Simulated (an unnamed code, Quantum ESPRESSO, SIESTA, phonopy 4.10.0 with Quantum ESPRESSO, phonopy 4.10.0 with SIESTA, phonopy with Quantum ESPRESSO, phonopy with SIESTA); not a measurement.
## K3SF (Pm-3m): what a setting does to phonons from forces

Wanted: convergence of finite-displacement phonons of K3SF (Pm-3m).

Program: Quantum ESPRESSO 7.5. Level of theory: DFT LDA, scalar-relativistic, plane waves, JTH PAW pseudopotentials (first level). Results are calculated unless marked as measured.

This is a report of a sequence of runs, with most program output left out.

The structure was built from a prototype and need not be the compound's stable phase.

**1. Starting point**

Symmetry: Pm-3m, No. 221, cubic system. The conventional cell has a = 6.118 Å, b = 6.118 Å, c = 6.118 Å, α = 90.00°, β = 90.00°, γ = 90.00°. Nearest to F lie 12 K at 4.33 Å. Nearest to S lie 6 K at 3.06 Å. K has 2 S at 3.06 Å nearest. Farther neighbours and most contacts between anions are not listed.

**2. A first look**

A cheap run with smearing and empty bands tells whether the crystal has a gap, which sets the smearing width and the k meshes later on.

This step: DFT LDA, scalar-relativistic, plane waves, PAW; PAW set soft_1 (unnamed code).

The input, input.yaml:

```yaml
crystal:
  lattice:
    - [6.118, 0.0, 0.0]
    - [0.0, 6.118, 0.0]
    - [0.0, 0.0, 6.118]
  atoms:
    - { symbol: F, position: [0.0, 0.0, 0.0] }
    - { symbol: S, position: [0.5, 0.5, 0.5] }
    - { symbol: K, position: [0.5, 0.5, 0.0] }
    - { symbol: K, position: [0.5, 0.0, 0.5] }
    - { symbol: K, position: [0.0, 0.5, 0.5] }
kpoints:
  mp_grid: { grid: [4, 4, 4] }
hamiltonian:
  xc: lda
  pseudopotentials: { kind: paw, paw: { folder: soft_1 }, xc_functional: pbe }
scf:
  occupations: { method: gaussian, width: 0.1 }
output:
  forces: true
  stress: true
  eigenvalues: true
```

On the command line:

```sh
> dft run input.yaml --threads 4 --pin off --max-ram 9216MiB --backend cpu --events-out ev --progress --plain --runs-dir out
```

It took 1.9 s on 4 threads of Intel Xeon at 2.70GHz, shared host; peak memory 0.49 GiB; 5.8 s of CPU time.

Numbers from this step:

```yaml
pressure: -1.813 GPa
gap_on_the_k_mesh: 1.728 eV
volume_per_atom: 45.80 Å³
```

A gap of 1.7 eV opens on this mesh, so the crystal is taken as an insulator; the start stands at -1.8 GPa.

**3. Relaxing the cell, Quantum ESPRESSO LDA**

A level has its own equilibrium cell, which is sought here; levels that aren't relaxed below take the first one's cell. Plane waves with JTH PAW potentials: the basis doesn't move with the atoms and converges with the cutoff.

This step: DFT LDA, scalar-relativistic, plane waves, JTH PAW pseudopotentials (Quantum ESPRESSO 7.5).

The input, relax.py:

```python
import os
import numpy as np
from ase.io import read, write
from ase.calculators.espresso import Espresso, EspressoProfile
from ase.constraints import FixSymmetry
from ase.optimize import BFGS
from ase.filters import FrechetCellFilter

def calculator(label):
    return Espresso(profile=EspressoProfile(command='mpirun -n 4 pw.x -nk 4', pseudo_dir=os.path.abspath('pseudo')), directory=label,
                    pseudopotentials={'F': 'F.upf', 'S': 'S.upf', 'K': 'K.upf'}, kpts=(4, 4, 4),
                    input_data=dict(ecutwfc=68.0, ecutrho=340.0, occupations='smearing', smearing='gaussian', degauss=0.002, conv_thr=1e-10,
                                    mixing_beta=0.7, electron_maxstep=200, tprnfor=True, tstress=True, disk_io='none'))

atoms = read('POSCAR')
atoms.set_constraint(FixSymmetry(atoms, symprec=1e-3))
atoms.calc = calculator('relax')
opt = BFGS(FrechetCellFilter(atoms), trajectory='relax.traj')
if not opt.run(fmax=0.002, steps=80):
    raise RuntimeError('relaxation not converged')
print('cell', atoms.cell.cellpar().round(4), 'volume per atom', round(atoms.get_volume() / len(atoms), 4))
```

The input, POSCAR:

```
F  S  K 
 1.0000000000000000
     6.1180000000000003    0.0000000000000000    0.0000000000000000
     0.0000000000000000    6.1180000000000003    0.0000000000000000
     0.0000000000000000    0.0000000000000000    6.1180000000000003
 F   S   K  
   1   1   3
Direct
  0.0000000000000000  0.0000000000000000  0.0000000000000000
  0.4999999999999999  0.4999999999999999  0.4999999999999999
  0.4999999999999999  0.4999999999999999  0.0000000000000000
  0.4999999999999999  0.0000000000000000  0.4999999999999999
  0.0000000000000000  0.4999999999999999  0.4999999999999999
```

On the command line:

```sh
> python relax.py
```

Relaxation path:

| step | energy less that of the first step (eV) | volume (Å³) |
| --- | --- | --- |
| 1 | 0.0000 | 229.00 |
| 2 | -0.0112 | 227.98 |
| 3 | -0.2152 | 202.20 |
| 4 | -0.2333 | 189.88 |
| 5 | -0.2353 | 192.31 |
| 6 | -0.2352 | 192.17 |

| conventional cell, symmetrised | before | after | change |
| --- | --- | --- | --- |
| a (Å) | 6.118 | 5.771 | -5.7 % |
| b (Å) | 6.118 | 5.771 | -5.7 % |
| c (Å) | 6.118 | 5.771 | -5.7 % |
| volume (Å³/atom) | 45.80 | 38.43 | -16.1 % |

Final coordinates:

```
CELL_PARAMETERS angstrom
5.77066 0.00000 0.00000
0.00000 5.77066 0.00000
0.00000 0.00000 5.77066
ATOMIC_POSITIONS crystal
F 0.00000 0.00000 0.00000
S 0.50000 0.50000 0.50000
K 0.50000 0.50000 0.00000
K 0.50000 0.00000 0.50000
K 0.00000 0.50000 0.50000
```

Worked out from the results:

| Item | Value |
| --- | --- |
| volume per atom | 38.43 Å³ |

The cutoff is raised for this step, since the stress converges more slowly than the forces and a low one would shrink the cell.

**4. Displaced cells, Quantum ESPRESSO LDA (own cell)**

At the zone centre all cells move alike, so single atoms of the unit cell are moved, by 0.02 Å along the few directions that symmetry leaves unlike. A plane-wave run of another program serves as the yardstick of the series.

The input, forces.py:

```python
import os
import numpy as np
from ase.io import read, write
from ase.calculators.espresso import Espresso, EspressoProfile
from glob import glob

def calculator(label):
    return Espresso(profile=EspressoProfile(command='mpirun -n 4 pw.x -nk 4', pseudo_dir=os.path.abspath('pseudo')), directory=label,
                    pseudopotentials={'F': 'F.upf', 'S': 'S.upf', 'K': 'K.upf'}, kpts=(4, 4, 4),
                    input_data=dict(ecutwfc=50.0, ecutrho=250.0, occupations='smearing', smearing='gaussian', degauss=0.002, conv_thr=1e-10,
                                    mixing_beta=0.7, electron_maxstep=200, tprnfor=True, tstress=False, disk_io='none'))

forces = []
for name in sorted(glob('POSCAR-*')):
    atoms = read(name, format='vasp')
    atoms.calc = calculator(name.replace('POSCAR', 'disp'))
    forces.append(atoms.get_forces())
    print(name, 'energy', round(atoms.get_potential_energy(), 6), 'eV  largest force', round(float(abs(forces[-1]).max()), 5), 'eV/A', flush=True)
np.save('forces.npy', np.array(forces))
```

The input, POSCAR:

```
F  S  K 
 1.0000000000000000
     5.7706613999999963    0.0000000000000000    0.0000000000000000
     0.0000000000000000    5.7706613999999963    0.0000000000000000
     0.0000000000000000    0.0000000000000000    5.7706613999999963
 F   S   K  
   1   1   3
Direct
  0.0000000000000000  0.0000000000000000  0.0000000000000000
  0.5000000000000000  0.5000000000000000  0.5000000000000000
  0.5000000000000000  0.5000000000000000  0.0000000000000000
  0.5000000000000000  0.0000000000000000  0.5000000000000000
  0.0000000000000000  0.5000000000000000  0.5000000000000000
```

The input, displace.py:

```python
import phonopy
from phonopy.interface.calculator import read_crystal_structure, write_supercells_with_displacements

cell, info = read_crystal_structure('POSCAR', interface_mode='vasp')
ph = phonopy.Phonopy(cell, supercell_matrix=[1, 1, 1], primitive_matrix='P')
ph.generate_displacements(distance=0.02)
write_supercells_with_displacements('vasp', ph.supercell, ph.supercells_with_displacements)
ph.save('phonopy_disp.yaml')
print(len(ph.supercells_with_displacements), 'displaced supercells of', len(ph.supercell), 'atoms')
```

On the command line:

```sh
> python displace.py
> python forces.py
```

The largest force components lie between 0.011 and 0.092 eV/Å. The forces are taken at 50 Ry, well under the cutoff of the relaxation, so they carry a larger basis error.

**5. From forces to phonons, Quantum ESPRESSO LDA (own cell)**

Forces over shifts give the constants, symmetry fills in the rest, and the drift of the forces is removed so that the acoustic modes vanish at Γ.

The input, phonons.py:

```python
import numpy as np
import phonopy

ph = phonopy.load('phonopy_disp.yaml', produce_fc=False, is_nac=False)
f = np.load('forces.npy')
ph.forces = f - f.mean(axis=1, keepdims=True)
ph.produce_force_constants()
ph.symmetrize_force_constants()
ph.run_qpoints([[0, 0, 0]])
print('THz', np.round(ph.qpoints.frequencies[0], 3))
ph.set_irreps([0, 0, 0], degeneracy_tolerance=0.05)
ph.show_irreps()
```

On the command line:

```sh
> python phonons.py
```

Worked out from the results:

- highest optical zone-centre mode (no LO-TO term): 270.0 cm⁻¹
- lowest optical zone-centre mode: -108.8 cm⁻¹

No LO-TO term; unit eigenvectors of the mass-weighted matrix. The modes at Γ (shares of kinetic energy by element, %) (negative means imaginary):

| mode | frequency (cm⁻¹) | symmetry | F % | S % | K % |
| --- | --- | --- | --- | --- | --- |
| 1 | -108.8 | T1u | 70 | 1 | 28 |
| 2 | -108.8 | T1u | 70 | 1 | 28 |
| 3 | -108.8 | T1u | 70 | 1 | 28 |
| 4 | -53.4 | T2u | 0 | 0 | 100 |
| 5 | -53.4 | T2u | 0 | 0 | 100 |
| 6 | -53.4 | T2u | 0 | 0 | 100 |
| 7 | 0.0 | T1u | 11 | 19 | 70 |
| 8 | 0.0 | T1u | 11 | 19 | 70 |
| 9 | 0.0 | T1u | 11 | 19 | 70 |
| 10 | 100.6 | T1u | 18 | 30 | 52 |
| 11 | 100.6 | T1u | 18 | 30 | 51 |
| 12 | 100.6 | T1u | 18 | 30 | 52 |
| 13 | 270.0 | T1u | 0 | 50 | 50 |
| 14 | 270.0 | T1u | 0 | 50 | 50 |
| 15 | 270.0 | T1u | 0 | 50 | 50 |

Displacements in mode 2 (-108.8 cm⁻¹), the largest set to 1:
```
F1  -0.05  0.49  1.00
S2  -0.01  0.05  0.10
K3   0.02 -0.15  0.05
K4   0.02  0.03 -0.31
K5   0.00 -0.15 -0.31
```

Displacements in mode 14 (270.0 cm⁻¹), the largest set to 1:
```
F1   0.01  0.00  0.00
S2  -1.00  0.00  0.00
K3  -0.05  0.00  0.00
K4  -0.05  0.00  0.00
K5   0.91  0.00  0.00
```

The lowest optical mode at Γ is imaginary, 109i cm⁻¹.

**6. Forces on displaced atoms, shift 0.02 Å**

A small shift can drown in the noise of the forces and a large one picks up anharmonic terms, so the shift is scanned. Strictly confined atomic orbitals (TZP) keep the basis small; forces then carry an error of the basis and a ripple from the real-space grid.

This step: DFT LDA, numerical atomic orbitals (TZP), PseudoDojo norm-conserving pseudopotentials converted to PSML (SIESTA 5.4.2).

The input, forces.py:

```python
import os
import numpy as np
from ase.io import read, write
from ase.units import Rydberg
from ase.calculators.siesta import Siesta
from ase.calculators.siesta.parameters import Species
from glob import glob

def calculator(label):
    return Siesta(label='siesta', directory=label, command='mpirun -n 4 siesta < PREFIX.fdf > PREFIX.out', xc='PW92', basis_set='TZP',
                  energy_shift=0.002 * Rydberg, mesh_cutoff=800 * Rydberg, spin='non-polarized', pseudo_path=os.path.abspath('pseudo'), symlink_pseudos=True,
                  species=[Species(symbol=e, basis_set='TZP', pseudopotential=e + '.psml') for e in ['F', 'S', 'K']],
                  fdf_arguments={'kgrid.MonkhorstPack': ['4 0 0 0.0', '0 4 0 0.0', '0 0 4 0.0'], 'SCF.DM.Tolerance': 1e-6, 'MaxSCFIterations': 200, 'SCF.MustConverge': True,
                                 'ElectronicTemperature': '0.01 eV', 'SCF.Mixer.Weight': 0.2, 'SCF.Mixer.History': 8, 'Diag.ParallelOverK': True,
                                 'Grid.CellSampling': ['0.5 0.5 0.0', '0.5 0.0 0.5', '0.0 0.5 0.5']})

forces = []
for name in sorted(glob('POSCAR-*')):
    atoms = read(name, format='vasp')
    atoms.calc = calculator(name.replace('POSCAR', 'disp'))
    forces.append(atoms.get_forces())
    print(name, 'energy', round(atoms.get_potential_energy(), 6), 'eV  largest force', round(float(abs(forces[-1]).max()), 5), 'eV/A', flush=True)
np.save('forces.npy', np.array(forces))
```

POSCAR is that of step 4.

displace.py is that of step 4.

On the command line:

```sh
> python displace.py
> python forces.py
```

Hardware: 4 MPI ranks.

The largest force components lie between 0.011 and 0.13 eV/Å.

**7. Force constants by phonopy, shift 0.02 Å**

phonons.py is that of step 5.

On the command line:

```sh
> python phonons.py
```

The highest optical mode goes from 270 cm⁻¹ in the first run to 319 cm⁻¹ in the same cell.

**8. The two compared: Quantum ESPRESSO LDA JTH PAW 50 (own cell) and SIESTA LDA TZP, shift 0.02 A**

Both runs label their modes, so like is set beside like.

Numbers from this step:

| Item | Value |
| --- | --- |
| root-mean-square difference | 30.32 cm⁻¹ |
| largest difference | 49.47 cm⁻¹ |

Optical modes, paired by symmetry label. Frequencies side by side, by row:

| q (reciprocal lattice) | mode | Quantum ESPRESSO LDA JTH PAW 50 (own cell) (cm⁻¹) | SIESTA LDA TZP, shift 0.02 A (cm⁻¹) |
| --- | --- | --- | --- |
| 0 0 0 | 1 | -108.8 | -107.6 |
| 0 0 0 | 2 | -108.8 | -107.6 |
| 0 0 0 | 3 | -108.8 | -107.6 |
| 0 0 0 | 4 | -53.42 | -87.94 |
| 0 0 0 | 5 | -53.42 | -87.94 |
| 0 0 0 | 6 | -53.42 | -87.94 |
| 0 0 0 | 10 | 100.6 | 106.7 |
| 0 0 0 | 11 | 100.6 | 106.7 |
| 0 0 0 | 12 | 100.6 | 106.7 |
| 0 0 0 | 13 | 270 | 319.4 |
| 0 0 0 | 14 | 270 | 319.4 |
| 0 0 0 | 15 | 270 | 319.4 |

The largest difference on the solved modes is 49.5 cm⁻¹, 18 % of the first level's highest frequency, on a mode that goes from 270 to 319 cm⁻¹.

**9. Forces on displaced atoms, shift 0.001 Å**

forces.py is that of step 6.

POSCAR is that of step 6.

Edit displace.py of step 6 so:

```diff
@@ -5,3 +5,3 @@
 ph = phonopy.Phonopy(cell, supercell_matrix=[1, 1, 1], primitive_matrix='P')
-ph.generate_displacements(distance=0.02)
+ph.generate_displacements(distance=0.001)
 write_supercells_with_displacements('vasp', ph.supercell, ph.supercells_with_displacements)
```

On the command line:

```sh
> python displace.py
> python forces.py
```

Hardware: 4 MPI ranks.

The largest force components lie between 5.5e-4 and 0.0064 eV/Å; forces this small want a tight SCF.

**10. Force constants by phonopy, shift 0.001 Å**

phonons.py is that of step 7.

On the command line:

```sh
> python phonons.py
```

The highest optical mode goes from 270 cm⁻¹ in the first run to 320 cm⁻¹ in the same cell.

**11. Side by side: Quantum ESPRESSO LDA JTH PAW 50 (own cell) and SIESTA LDA TZP, shift 0.001 A**

Worked out from the results:

```yaml
root_mean_square_difference: 30.51 cm⁻¹
largest_difference: 49.59 cm⁻¹
```

Optical modes, paired by symmetry label. Frequencies side by side, by row:

| q (reciprocal lattice) | mode | Quantum ESPRESSO LDA JTH PAW 50 (own cell) (cm⁻¹) | SIESTA LDA TZP, shift 0.001 A (cm⁻¹) |
| --- | --- | --- | --- |
| 0 0 0 | 1 | -108.8 | -107.9 |
| 0 0 0 | 2 | -108.8 | -107.9 |
| 0 0 0 | 3 | -108.8 | -107.9 |
| 0 0 0 | 4 | -53.42 | -88.38 |
| 0 0 0 | 5 | -53.42 | -88.38 |
| 0 0 0 | 6 | -53.42 | -88.38 |
| 0 0 0 | 10 | 100.6 | 107 |
| 0 0 0 | 11 | 100.6 | 107 |
| 0 0 0 | 12 | 100.6 | 107 |
| 0 0 0 | 13 | 270 | 319.6 |
| 0 0 0 | 14 | 270 | 319.6 |
| 0 0 0 | 15 | 270 | 319.6 |

The largest difference on the solved modes is 49.6 cm⁻¹, 18 % of the first level's highest frequency, on a mode that goes from 270 to 320 cm⁻¹.

**12. Forces on displaced atoms, shift 0.005 Å**

forces.py is that of step 9.

POSCAR is that of step 9.

Edit displace.py of step 9 so:

```diff
@@ -5,3 +5,3 @@
 ph = phonopy.Phonopy(cell, supercell_matrix=[1, 1, 1], primitive_matrix='P')
-ph.generate_displacements(distance=0.001)
+ph.generate_displacements(distance=0.005)
 write_supercells_with_displacements('vasp', ph.supercell, ph.supercells_with_displacements)
```

On the command line:

```sh
> python displace.py
> python forces.py
```

The largest force components lie between 0.0027 and 0.032 eV/Å; forces this small want a tight SCF.

**13. Force constants by phonopy, shift 0.005 Å**

phonons.py is that of step 10.

On the command line:

```sh
> python phonons.py
```

The highest optical mode goes from 270 cm⁻¹ in the first run to 319 cm⁻¹ in the same cell.

**14. Side by side: Quantum ESPRESSO LDA JTH PAW 50 (own cell) and SIESTA LDA TZP, shift 0.005 A**

Worked out from the results:

```yaml
root_mean_square_difference: 30.25 cm⁻¹
largest_difference: 49.21 cm⁻¹
```

Optical modes, paired by symmetry label. Frequencies side by side, by row:

| q (reciprocal lattice) | mode | Quantum ESPRESSO LDA JTH PAW 50 (own cell) (cm⁻¹) | SIESTA LDA TZP, shift 0.005 A (cm⁻¹) |
| --- | --- | --- | --- |
| 0 0 0 | 1 | -108.8 | -108.2 |
| 0 0 0 | 2 | -108.8 | -108.2 |
| 0 0 0 | 3 | -108.8 | -108.2 |
| 0 0 0 | 4 | -53.42 | -88.2 |
| 0 0 0 | 5 | -53.42 | -88.2 |
| 0 0 0 | 6 | -53.42 | -88.2 |
| 0 0 0 | 10 | 100.6 | 106 |
| 0 0 0 | 11 | 100.6 | 106 |
| 0 0 0 | 12 | 100.6 | 106 |
| 0 0 0 | 13 | 270 | 319.2 |
| 0 0 0 | 14 | 270 | 319.2 |
| 0 0 0 | 15 | 270 | 319.2 |

The largest difference on the solved modes is 49.2 cm⁻¹, 18 % of the first level's highest frequency, on a mode that goes from 270 to 319 cm⁻¹.

**15. Displaced cells, shift 0.05 Å**

forces.py is that of step 12.

POSCAR is that of step 12.

Edit displace.py of step 12 so:

```diff
@@ -5,3 +5,3 @@
 ph = phonopy.Phonopy(cell, supercell_matrix=[1, 1, 1], primitive_matrix='P')
-ph.generate_displacements(distance=0.005)
+ph.generate_displacements(distance=0.05)
 write_supercells_with_displacements('vasp', ph.supercell, ph.supercells_with_displacements)
```

On the command line:

```sh
> python displace.py
> python forces.py
```

The largest force components lie between 0.026 and 0.32 eV/Å.

**16. Force constants by phonopy, shift 0.05 Å**

phonons.py is that of step 13.

On the command line:

```sh
> python phonons.py
```

The highest optical mode goes from 270 cm⁻¹ in the first run to 320 cm⁻¹ in the same cell.

**17. The two compared: Quantum ESPRESSO LDA JTH PAW 50 (own cell) and SIESTA LDA TZP, shift 0.05 A**

Worked out from the results:

- root-mean-square difference: 30.38 cm⁻¹
- largest difference: 50.13 cm⁻¹

Optical modes, paired by symmetry label. Frequencies side by side, by row:

| q (reciprocal lattice) | mode | Quantum ESPRESSO LDA JTH PAW 50 (own cell) (cm⁻¹) | SIESTA LDA TZP, shift 0.05 A (cm⁻¹) |
| --- | --- | --- | --- |
| 0 0 0 | 1 | -108.8 | -105.3 |
| 0 0 0 | 2 | -108.8 | -105.3 |
| 0 0 0 | 3 | -108.8 | -105.3 |
| 0 0 0 | 4 | -53.42 | -86.88 |
| 0 0 0 | 5 | -53.42 | -86.88 |
| 0 0 0 | 6 | -53.42 | -86.88 |
| 0 0 0 | 10 | 100.6 | 107.4 |
| 0 0 0 | 11 | 100.6 | 107.4 |
| 0 0 0 | 12 | 100.6 | 107.4 |
| 0 0 0 | 13 | 270 | 320.1 |
| 0 0 0 | 14 | 270 | 320.1 |
| 0 0 0 | 15 | 270 | 320.1 |

The largest difference on the solved modes is 50.1 cm⁻¹, 19 % of the first level's highest frequency, on a mode that goes from 270 to 320 cm⁻¹.

**18. Displaced cells, shift 0.1 Å**

forces.py is that of step 15.

POSCAR is that of step 15.

Edit displace.py of step 15 so:

```diff
@@ -5,3 +5,3 @@
 ph = phonopy.Phonopy(cell, supercell_matrix=[1, 1, 1], primitive_matrix='P')
-ph.generate_displacements(distance=0.05)
+ph.generate_displacements(distance=0.1)
 write_supercells_with_displacements('vasp', ph.supercell, ph.supercells_with_displacements)
```

On the command line:

```sh
> python displace.py
> python forces.py
```

The largest force components lie between 0.053 and 0.65 eV/Å.

**19. From forces to phonons, shift 0.1 Å**

phonons.py is that of step 16.

On the command line:

```sh
> python phonons.py
```

The highest optical mode goes from 270 cm⁻¹ in the first run to 322 cm⁻¹ in the same cell.

**20. Side by side: Quantum ESPRESSO LDA JTH PAW 50 (own cell) and SIESTA LDA TZP, shift 0.1 A**

Worked out from the results:

```yaml
root_mean_square_difference: 30.8 cm⁻¹
largest_difference: 51.69 cm⁻¹
```

Optical modes, paired by symmetry label. Frequencies side by side, by row:

| q (reciprocal lattice) | mode | Quantum ESPRESSO LDA JTH PAW 50 (own cell) (cm⁻¹) | SIESTA LDA TZP, shift 0.1 A (cm⁻¹) |
| --- | --- | --- | --- |
| 0 0 0 | 1 | -108.8 | -105.2 |
| 0 0 0 | 2 | -108.8 | -105.2 |
| 0 0 0 | 3 | -108.8 | -105.2 |
| 0 0 0 | 4 | -53.42 | -86.07 |
| 0 0 0 | 5 | -53.42 | -86.07 |
| 0 0 0 | 6 | -53.42 | -86.07 |
| 0 0 0 | 10 | 100.6 | 107.2 |
| 0 0 0 | 11 | 100.6 | 107.2 |
| 0 0 0 | 12 | 100.6 | 107.2 |
| 0 0 0 | 13 | 270 | 321.7 |
| 0 0 0 | 14 | 270 | 321.7 |
| 0 0 0 | 15 | 270 | 321.7 |

The largest difference on the solved modes is 51.7 cm⁻¹, 19 % of the first level's highest frequency, on a mode that goes from 270 to 322 cm⁻¹.

(Part 1 of 2 ends here.)

[Host names and launcher messages were left out of these logs when they were recorded.]

[Logs are printed without paths, hosts, clocks, repeated set-up lines and the standing remarks that a program may print on its own settings, such as how far it seeks lower states.]

[Hosts, paths, dates, database ids (printed as entryN), source tags and the programs' standing remarks are cut or masked in the printed files.]
